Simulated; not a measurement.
Planning a run of the program on ZnCdTeSe (zincblende [001] superlattice). The input:

```yaml
crystal:
  lattice:
    - [4.2477516389, 0.0, 0.0]
    - [0.0, 4.2384241086, 0.0]
    - [0.0, 0.0, 23.9974504497]
  atoms:
    - { symbol: Cd, position: [0.0, 0.0, 0.0346465695] }
    - { symbol: Se, position: [0.5, 0.0, 0.097386858] }
    - { symbol: Cd, position: [0.5, 0.5, 0.1604098875] }
    - { symbol: Se, position: [0.0, 0.5, 0.2228865684] }
    - { symbol: Cd, position: [0.0, 0.0, 0.2857756091] }
    - { symbol: Se, position: [0.5, 0.0, 0.3482697111] }
    - { symbol: Cd, position: [0.5, 0.5, 0.4111120699] }
    - { symbol: Se, position: [0.0, 0.5, 0.4740668604] }
    - { symbol: Zn, position: [0.0, 0.0, 0.5266492238] }
    - { symbol: Te, position: [0.5, 0.0, 0.5885479153] }
    - { symbol: Zn, position: [0.5, 0.5, 0.6507445728] }
    - { symbol: Te, position: [0.0, 0.5, 0.7129711919] }
    - { symbol: Zn, position: [0.0, 0.0, 0.7754138374] }
    - { symbol: Te, position: [0.5, 0.0, 0.8376144462] }
    - { symbol: Zn, position: [0.5, 0.5, 0.9001038283] }
    - { symbol: Te, position: [0.0, 0.5, 0.9618497267] }
kpoints:
  mp_grid: { grid: [6, 6, 2] }
hamiltonian:
  xc: lda
scf:
  occupations: { method: fixed }
  n_extra_bands: 9
output:
  eigenvalues: true
  band_densities: [{ e_range: [-0.08, 0] }, { e_range: [0.43, 0.56] }]
  volumetric_format: npy
```

```sh
dft run input.yaml --threads 3 --pin off --max-ram 92160MiB --backend cuda --events-out ev --progress --plain --runs-dir out --devices 1 --max-vram 13GiB
```

**Question.** Estimate wall time and host memory on 1 × NVIDIA H100 80GB HBM3 (shared by 6 runs) with 3 threads of AMD EPYC 7R13 (Zen 3), shared host.

It took 25 s; on shared hardware allow 12 s to 50 s. Peak host memory was 1.7 GiB. The sizes that set the cost: 8401 plane waves a state, 32 irreducible k points and 9 SCF cycles.

[Paths, hosts, dates, memory and timing lines, banners, echoed tables and standing remarks are left out of the program output.]

[Logs are printed without paths, hosts, clocks, repeated set-up lines and the standing remarks that a program may print on its own settings, such as how far it seeks lower states.]

[Runs of the session that timed out or met a known fault of the program may be left out.]

[Cells called generated may have been cut or substituted from an entry of the Crystallography Open Database or the Materials Project.]

[Hosts, paths, dates, database ids (printed as entryN), source tags and the programs' standing remarks are cut or masked in the printed files.]
